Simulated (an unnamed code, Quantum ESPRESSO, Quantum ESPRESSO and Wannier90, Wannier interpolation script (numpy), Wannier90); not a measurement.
# free-standing square Cr monolayer, spacing 3.072 A: anomalous Hall and Nernst conductivities from Wannier functions

Wanted: a Wannier model of free-standing square Cr monolayer, spacing 3.072 A with spin–orbit coupling, checked against the run, and its Hall response.

Calculated with Quantum ESPRESSO and Wannier90; PBE, plane waves, spinors with spin–orbit coupling; Wannier interpolation.

### Step 1. Set-up

The cell holds 1 atom: 1 Cr. Its edges and angles: a = 3.072 Å, b = 3.072 Å, c = 14.000 Å, α = 90.0°, β = 90.0°, γ = 90.0°. model lattice. Vacuum lies along c.

 

### Step 2. SCF on spinors

Without spin–orbit coupling the anomalous Hall conductivity of a collinear magnet vanishes, so the run uses two-component states. It also sets the energy scale for the windows of the Wannier step. With the coupling on, the direction of the moments lowers the symmetry and decides which components may be finite.

Starting order: parallel moments, majority spin along (0.00, 0.00, 1.00).

Contents of scf.in:

```
&control
  calculation = 'scf', prefix = 'w', outdir = './tmp', pseudo_dir = './pseudo'
/
&system
  ibrav = 0, nat = 1, ntyp = 1
  ecutwfc = 80
  occupations = 'smearing', smearing = 'mv', degauss = 0.009996
  nbnd = 29
  noncolin = .true., lspinorb = .true.
  starting_magnetization(1) = 0.268, angle1(1) = 0.0000, angle2(1) = 0.0000
/
&electrons
  conv_thr = 1e-09, mixing_beta = 0.4, mixing_mode = 'local-TF', electron_maxstep = 100
/
CELL_PARAMETERS angstrom
 3.07200000 0.00000000 0.00000000
 0.00000000 3.07200000 0.00000000
 0.00000000 0.00000000 14.00000000
ATOMIC_SPECIES
 Cr 1.0 Cr.upf
ATOMIC_POSITIONS crystal
 Cr 0.00000000 0.00000000 0.50000000
K_POINTS automatic
 7 7 1 0 0 0
```

On the command line:

```
$ OMP_NUM_THREADS=1 mpirun -n 2 pw.x -nk 2 -in scf.in > scf.out
```

Log:

```text
[excerpt: banner, timings and solver notes left out]
Program PWSCF v.7.5 starts
     bravais-lattice index     =            0
     lattice parameter (alat)  =       5.8052  a.u.
     unit-cell volume          =     891.5938 (a.u.)^3
     number of atoms/cell      =            1
     number of atomic types    =            1
     number of electrons       =        14.00
     number of Kohn-Sham states=           29
     kinetic-energy cutoff     =      80.0000  Ry
     charge density cutoff     =     320.0000  Ry
     scf convergence threshold =      1.0E-09
     mixing beta               =       0.4000
     number of iterations used =            8  local-TF  mixing
     Exchange-correlation= PBE
                           (   1   4   3   4   0   0   0)
     Noncollinear calculation with spin-orbit
     celldm(1)=   5.805239  celldm(2)=   0.000000  celldm(3)=   0.000000
     celldm(4)=   0.000000  celldm(5)=   0.000000  celldm(6)=   0.000000
     crystal axes: (cart. coord. in units of alat)
               a(1) = (   1.000000   0.000000   0.000000 )
               a(2) = (   0.000000   1.000000   0.000000 )
               a(3) = (   0.000000   0.000000   4.557292 )
     reciprocal axes: (cart. coord. in units 2 pi/alat)
               b(1) = (  1.000000  0.000000  0.000000 )
               b(2) = (  0.000000  1.000000  0.000000 )
               b(3) = (  0.000000  0.000000  0.219429 )
     PseudoPot. # 1 for Cr read from file:
     ./pseudo/Cr.upf
     Pseudo is Norm-conserving + core correction, Zval = 14.0
     Generated using ONCVPSP code by D. R. Hamann
     atomic species   valence    mass     pseudopotential
     Cr               14.00     1.00000     Cr( 1.00)
     16 Sym. Ops., with inversion, found
   Cartesian axes
     site n.     atom                  positions (alat units)
         1        Cr     tau(   1) = (   0.0000000   0.0000000   2.2786458  )
     number of k points=    10  Marzari-Vanderbilt smearing, width (Ry)=  0.0100
                       cart. coord. in units 2pi/alat
        k(    1) = (   0.0000000   0.0000000   0.0000000), wk =   0.0204082
        k(    2) = (   0.0000000   0.1428571   0.0000000), wk =   0.0816327
        k(    3) = (   0.0000000   0.2857143   0.0000000), wk =   0.0816327
        k(    4) = (   0.0000000   0.4285714   0.0000000), wk =   0.0816327
        k(    5) = (   0.1428571   0.1428571   0.0000000), wk =   0.0816327
        k(    6) = (   0.1428571   0.2857143   0.0000000), wk =   0.1632653
        k(    7) = (   0.1428571   0.4285714   0.0000000), wk =   0.1632653
        k(    8) = (   0.2857143   0.2857143   0.0000000), wk =   0.0816327
[... cut ...]
          k = 0.1429 0.4286 0.0000 ( 10765 PWs)   bands (ev):
   -73.7320 -69.3965 -45.6391 -45.1929 -44.9142 -41.1884 -40.5860 -40.5636
    -3.4167  -3.0288  -2.8006  -2.3040  -2.1114  -1.3592  -1.0103   0.2004
     0.4939   1.2565   1.5148   1.9406   1.9888   2.3339   3.9982   4.1175
     4.8719   5.1956   5.2110   6.1870   6.4534
          k = 0.2857 0.2857 0.0000 ( 10796 PWs)   bands (ev):
   -73.7316 -69.3960 -45.6404 -45.1924 -44.9179 -41.1893 -40.5854 -40.5684
    -3.5463  -2.7447  -2.5188  -2.4766  -2.3272  -2.0786  -1.5344   0.7178
     1.0264   1.2889   1.5338   1.7117   1.9670   3.7463   4.2287   4.4045
     4.5822   5.4965   5.7812   6.0704   6.0837
          k = 0.2857 0.4286 0.0000 ( 10754 PWs)   bands (ev):
   -73.7296 -69.3938 -45.6509 -45.1905 -44.9288 -41.2016 -40.5830 -40.5809
    -3.4016  -2.8898  -2.4960  -2.3638  -2.1695  -0.6161  -0.5658   0.7920
     0.8706   1.4457   1.7307   1.8993   2.2634   3.4466   4.4528   5.0628
     5.8119   6.0759   6.1582   6.9726   7.1676
          k = 0.4286 0.4286 0.0000 ( 10778 PWs)   bands (ev):
   -73.7277 -69.3916 -45.6608 -45.1885 -44.9400 -41.2130 -40.5939 -40.5806
    -3.6678  -2.7913  -2.7398  -2.1229  -1.4841  -0.5981   0.6962   1.0328
     1.1420   1.8945   2.2157   2.3138   2.7769   4.3350   4.9791   5.0153
     6.5377   6.6405   7.1244   7.3549   7.5695
     the Fermi energy is    -1.5233 ev
!    total energy              =    -177.78952730 Ry
     estimated scf accuracy    <          6.8E-10 Ry
     smearing contrib. (-TS)   =      -0.00022593 Ry
     internal energy E=F+TS    =    -177.78930138 Ry
     The total energy is F=E-TS. E is the sum of the following terms:
     one-electron contribution =    -357.73968079 Ry
     hartree contribution      =     177.03036449 Ry
     xc contribution           =     -26.52502288 Ry
     ewald contribution        =      29.44503781 Ry
     total magnetization       =    -0.00     0.00     5.07 Bohr mag/cell
     absolute magnetization    =     5.07 Bohr mag/cell
     convergence has been achieved in  14 iterations
     XML data file, charge density, pseudopotentials, collected wavefunctions
     Called by init_run:
     Called by electrons:
     Called by c_bands:
     Called by *egterg:
     Called by h_psi:
                                        0.00s GPU  (     354 calls)
     General routines
     Parallel routines
=------------------------------------------------------------------------------=
   JOB DONE.
=------------------------------------------------------------------------------=
=------------------------------------------------------------------------------=
   JOB DONE.
=------------------------------------------------------------------------------=
```

Wall time 2.2 min (2 MPI ranks of Arm Neoverse N1, shared host); 4.5 min of CPU time.

Read from the output:

- Fermi energy: -1.523 eV
- magnetization: 0, 0, 5.07 μB
- absolute magnetization: 5.07 μB

Spin moment in the sphere by atom:

```csv
atom,x (μB),y (μB),z (μB),size
Cr1,0.00,0.00,4.41,4.41
```

The run ends ferromagnetic, in the typed pattern.

### Step 3. States along a path

A path that lies mostly off the mesh serves as the test of the interpolation.

Contents of bands.in:

```
&control
  calculation = 'bands', prefix = 'w', outdir = './tmp', pseudo_dir = './pseudo', verbosity = 'low'
/
&system
  ibrav = 0, nat = 1, ntyp = 1
  ecutwfc = 80
  occupations = 'smearing', smearing = 'mv', degauss = 0.009996
  nbnd = 29
  noncolin = .true., lspinorb = .true.
  starting_magnetization(1) = 0.268, angle1(1) = 0.0000, angle2(1) = 0.0000
/
&electrons
  conv_thr = 1e-09, mixing_beta = 0.4, mixing_mode = 'local-TF', electron_maxstep = 100, diago_full_acc = .true.
/
CELL_PARAMETERS angstrom
 3.07200000 0.00000000 0.00000000
 0.00000000 3.07200000 0.00000000
 0.00000000 0.00000000 14.00000000
ATOMIC_SPECIES
 Cr 1.0 Cr.upf
ATOMIC_POSITIONS crystal
 Cr 0.00000000 0.00000000 0.50000000
K_POINTS crystal_b
4
 0.00000000 0.00000000 0.00000000 10
 0.00000000 0.50000000 0.00000000 10
 0.50000000 0.50000000 0.00000000 10
 0.00000000 0.00000000 0.00000000 10
```

On the command line:

```
$ OMP_NUM_THREADS=1 mpirun -n 2 pw.x -nk 2 -in bands.in > bands.out
```

Log:

```text
[excerpt: banner, timings and solver notes left out]
[banner, memory and clock lines left out]
     bravais-lattice index     =            0
     lattice parameter (alat)  =       5.8052  a.u.
     unit-cell volume          =     891.5938 (a.u.)^3
     number of atoms/cell      =            1
     number of atomic types    =            1
     number of electrons       =        14.00
     number of Kohn-Sham states=           29
     kinetic-energy cutoff     =      80.0000  Ry
     charge density cutoff     =     320.0000  Ry
     Exchange-correlation= PBE
[...]
0.0057   0.0612   0.6793   1.8002   2.2319   2.2461   2.2770   2.5143
     2.8977   3.3413   3.4477   4.0688   6.4583
          k = 0.0000 0.0000 0.0000 ( 10783 PWs)   bands (ev):
   -73.7382 -69.4034 -45.6021 -45.1992 -44.8767 -41.1449 -40.5937 -40.5205
    -5.8283  -4.1202  -3.5164  -2.7656  -2.0054  -1.9689  -1.7501  -1.2590
    -0.0340   0.0321   0.6347   1.7246   2.1760   2.2523   2.2864   2.5601
     2.8125   3.2301   3.3743   4.0047   6.3737
     XML data file, pseudopotentials, collected wavefunctions
                                        0.00s GPU  (     727 calls)
                                        0.00s GPU  (     727 calls)
```

Wall time 3.5 min (2 MPI ranks); 6.9 min of CPU time.

### Step 4. States on the Wannier mesh

This interface needs every point of a uniform mesh, without symmetry, and many empty states for the outer window.

Contents of nscf.in:

```
&control
  calculation = 'nscf', prefix = 'w', outdir = './tmp', pseudo_dir = './pseudo', verbosity = 'low'
/
&system
  ibrav = 0, nat = 1, ntyp = 1
  ecutwfc = 80
  occupations = 'smearing', smearing = 'mv', degauss = 0.009996
  nbnd = 89
  noncolin = .true., lspinorb = .true.
  starting_magnetization(1) = 0.268, angle1(1) = 0.0000, angle2(1) = 0.0000
  nosym = .true., noinv = .true.
/
&electrons
  conv_thr = 1e-09, mixing_beta = 0.4, mixing_mode = 'local-TF', electron_maxstep = 100, diago_full_acc = .true.
/
CELL_PARAMETERS angstrom
 3.07200000 0.00000000 0.00000000
 0.00000000 3.07200000 0.00000000
 0.00000000 0.00000000 14.00000000
ATOMIC_SPECIES
 Cr 1.0 Cr.upf
ATOMIC_POSITIONS crystal
 Cr 0.00000000 0.00000000 0.50000000
K_POINTS crystal
25
 0.0000000000 0.0000000000 0.0000000000 0.04000000
 0.0000000000 0.2000000000 0.0000000000 0.04000000
 0.0000000000 0.4000000000 0.0000000000 0.04000000
 ... (the rest of the uniform mesh)
```

On the command line:

```
$ OMP_NUM_THREADS=1 mpirun -n 2 pw.x -nk 2 -in nscf.in > nscf.out
```

Log:

```text
[excerpt: banner, timings and solver notes left out]
[banner, memory and clock lines left out]
     bravais-lattice index     =            0
     lattice parameter (alat)  =       5.8052  a.u.
     unit-cell volume          =     891.5938 (a.u.)^3
     number of atoms/cell      =            1
     number of atomic types    =            1
     number of electrons       =        14.00
     number of Kohn-Sham states=           89
     kinetic-energy cutoff     =      80.0000  Ry
     charge density cutoff     =     320.0000  Ry
[...]
15.8235  17.2056  17.3293  17.4003  17.4682  17.6491  17.7848  17.8570
    17.8867  18.2953  18.4348  19.0951  19.7263  19.7281  20.1825  20.1909
    20.4824  20.5877  20.9348  21.7110  21.9362  22.0401  22.1940  22.4638
    22.5608  22.6973  22.7611  22.8106  22.8860  23.0065  23.1982  23.3217
    23.4797
     the Fermi energy is    -1.5499 ev
     (compare with:    -1.5233 eV, computed in scf)
     XML data file, pseudopotentials, collected wavefunctions
                                        0.00s GPU  (     653 calls)
                                        0.00s GPU  (     653 calls)
```

Elapsed: 11 min, on 2 MPI ranks; 22 min of CPU time.

### Step 5. Overlaps, projections and spin matrices

Overlaps between neighbouring points give spreads and the position operator; the spin matrices serve the spin current.

Contents of pw2wan.in:

```
&inputpp
  outdir = './tmp', prefix = 'w', seedname = 'w'
  write_mmn = .true., write_amn = .true., write_spn = .true., spn_formatted = .true.
/
```

On the command line:

```
$ OMP_NUM_THREADS=1 mpirun -n 2 pw2wannier90.x -in pw2wan.in > pw2wannier90.out
```

Log:

```text
[excerpt: banner, timings and solver notes left out]
[banner, memory and clock lines left out]
     Reading nscf_save data
     ./tmp/w.save/
     IMPORTANT: XC functional enforced from input :
     Exchange-correlation= PBE
                           (   1   4   3   4   0   0   0)
     Any further DFT definition will be discarded
     Please, verify this is what you really want
     Reading collected, re-writing distributed wavefunctions
      Spin CASE ( non-collinear )
  Wannier mode is: standalone
  -----------------
  *** Reading nnkp
  -----------------
[...]
0.000000    0.000000    2.278646  1  1  1    1.000000
[... cut ...]
  *** Compute  A projections
  Number of local k points =       25
  AMN calculated
  ---------------
  *** Compute  M
  ---------------
  Number of local k points =       25
  MMN calculated
  ------------------
  *** Compute  Spin
  ------------------
  Number of local k points =       25
  SPIN calculated
  *** Orbital terms are not computed
  *** SHC terms are not computed
  ----------------
  *** Write bands
  ----------------
  *** Plot info is not printed
  *** Parity info is not printed
  ------------
  *** Stop pp
  ------------
     Internal routines:
     Internal routines:
```

Elapsed: 95 s, on 2 MPI ranks; 3.2 min of CPU time.

### Step 6. Wannier90

The subspace is chosen for smoothness across the zone with the frozen states kept; with no localisation steps the functions are the projections of the trial orbitals on that subspace.

Contents of w.win:

```
num_wann = 18
num_bands = 81
exclude_bands = 1-8
dis_win_max = 22.67
dis_froz_max = 1.48
dis_num_iter = 100
dis_conv_tol = 1e-7
dis_mix_ratio = 0.8
num_iter = 0
conv_tol = 1e-6
conv_window = 4
num_print_cycles = 50
guiding_centres = true
spinors = true
spn_formatted = true
write_u_matrices = true
begin projections
f=0.000000,0.000000,0.500000:s;p;d
end projections
begin unit_cell_cart
ang
 3.07200000 0.00000000 0.00000000
 0.00000000 3.07200000 0.00000000
 0.00000000 0.00000000 14.00000000
end unit_cell_cart
begin atoms_frac
Cr 0.00000000 0.00000000 0.50000000
end atoms_frac
mp_grid = 5 5 1
begin kpoints
 0.0000000000 0.0000000000 0.0000000000
 0.0000000000 0.2000000000 0.0000000000
 0.0000000000 0.4000000000 0.0000000000
 ... (the rest of the uniform mesh)
end kpoints
```

On the command line:

```
$ OMP_NUM_THREADS=1 mpirun -n 2 wannier90.x w > wannier90.out
```

Log:

```text
[excerpt: banners, tables of k-points and intermediate centres left out]
                                    SYSTEM
                                    ------
                              Lattice Vectors (Ang)
                    a_1     3.072000   0.000000   0.000000
                    a_2     0.000000   3.072000   0.000000
                    a_3     0.000000   0.000000  14.000000
                   Unit Cell Volume:     132.12058  (Ang^3)
                        Reciprocal-Space Vectors (Ang^-1)
                    b_1     2.045308   0.000000   0.000000
                    b_2     0.000000   2.045308   0.000000
                    b_3     0.000000   0.000000   0.448799
 *----------------------------------------------------------------------------*
 |   Site       Fractional Coordinate          Cartesian Coordinate (Ang)     |
 +----------------------------------------------------------------------------+
 | cr   1   0.00000   0.00000   0.50000   |    0.00000   0.00000   7.00000    |
 *----------------------------------------------------------------------------*
                                ------------
                                K-POINT GRID
                                ------------
             Grid size =  5 x  5 x  1      Total points =   25
 *---------------------------------- MAIN ------------------------------------*
 |  Number of Wannier Functions               :                18             |
 |  Number of Objective Wannier Functions     :                18             |
 |  Number of input Bloch states              :                81             |
 |  Output verbosity (1=low, 5=high)          :                 1             |
[... cut ...]
 |  Iter     Omega_I(i-1)      Omega_I(i)      Delta (frac.)    Time   |<-- DIS
 +---------------------------------------------------------------------+<-- DIS
[... further iterations ...]
             <<<      Delta < 1.000E-07  over  3 iterations     >>>
             <<< Disentanglement convergence criteria satisfied >>>
        Final Omega_I    18.91465540 (Ang^2)
 +----------------------------------------------------------------------------+
 Writing checkpoint file w.chk... done
 *------------------------------- WANNIERISE ---------------------------------*
[... further iterations ...]
 | Iter  Delta Spread     RMS Gradient      Spread (Ang^2)  |<-- CONV
 +--------------------------------------------------------------------+<-- CONV
 Initial State
      0     0.314E+02     0.0000000000       31.4150900864  <-- CONV
 Final State
  WF centre and spread    1  (  0.000000, -0.000000,  7.000000 )     2.34398579
  WF centre and spread    2  (  0.000000, -0.000000,  7.000000 )     2.47269276
  WF centre and spread    3  ( -0.000000, -0.000000,  7.000000 )     3.55423957
  WF centre and spread    4  (  0.000000,  0.000000,  7.000000 )     3.24279728
  WF centre and spread    5  (  0.000000,  0.000000,  7.000000 )     2.57107685
  WF centre and spread    6  ( -0.000000, -0.000000,  7.000000 )     2.74049526
  WF centre and spread    7  (  0.000000, -0.000000,  7.000000 )     2.57107685
  WF centre and spread    8  (  0.000000,  0.000000,  7.000000 )     2.74049526
  WF centre and spread    9  ( -0.000000, -0.000000,  7.000000 )     0.74781074
  WF centre and spread   10  (  0.000000, -0.000000,  7.000000 )     1.38412322
  WF centre and spread   11  (  0.000000, -0.000000,  7.000000 )     0.75433460
  WF centre and spread   12  (  0.000000,  0.000000,  7.000000 )     1.20197273
  WF centre and spread   13  ( -0.000000, -0.000000,  7.000000 )     0.75433460
  WF centre and spread   14  (  0.000000,  0.000000,  7.000000 )     1.20197273
  WF centre and spread   15  (  0.000000, -0.000000,  7.000000 )     0.66513646
  WF centre and spread   16  (  0.000000,  0.000000,  7.000000 )     0.72193375
  WF centre and spread   17  (  0.000000, -0.000000,  7.000000 )     0.72310891
  WF centre and spread   18  (  0.000000, -0.000000,  7.000000 )     1.02350275
  Sum of centres and spreads (  0.000000, -0.000000,126.000000 )    31.41509009
         Spreads (Ang^2)       Omega I      =    18.914655396
        ================       Omega D      =     0.000013771
                               Omega OD     =    12.500420919
    Final Spread (Ang^2)       Omega Total  =    31.415090086
 Writing checkpoint file w.chk... done
 *---------------------------------------------------------------------------*
 |                               PLOTTING                                    |
 *---------------------------------------------------------------------------*
 All done: wannier90 exiting
```

Numbers from this step:

```
gauge-invariant spread : 18.91 Å²
diagonal spread        : 1.38e-5 Å²
off-diagonal spread    : 12.50 Å²
total spread           : 31.42 Å²
```

(Part 1 of 3 ends here.)

[Logs and program files are shortened in this print: banners, set-up blocks, solver, clock and traceback lines can be left out without a mark of their own.]

[Logs are printed without paths, hosts, clocks, repeated set-up lines and the standing remarks that a program may print on its own settings, such as how far it seeks lower states.]

[Hosts, paths, dates, database ids (printed as entryN), source tags and the programs' standing remarks are cut or masked in the printed files.]

[Where a cell is said to come from a database of computed structures, the database is the Materials Project.]

[Lattice constants of own cells that a recipe calls measured were typed without a cited source.]
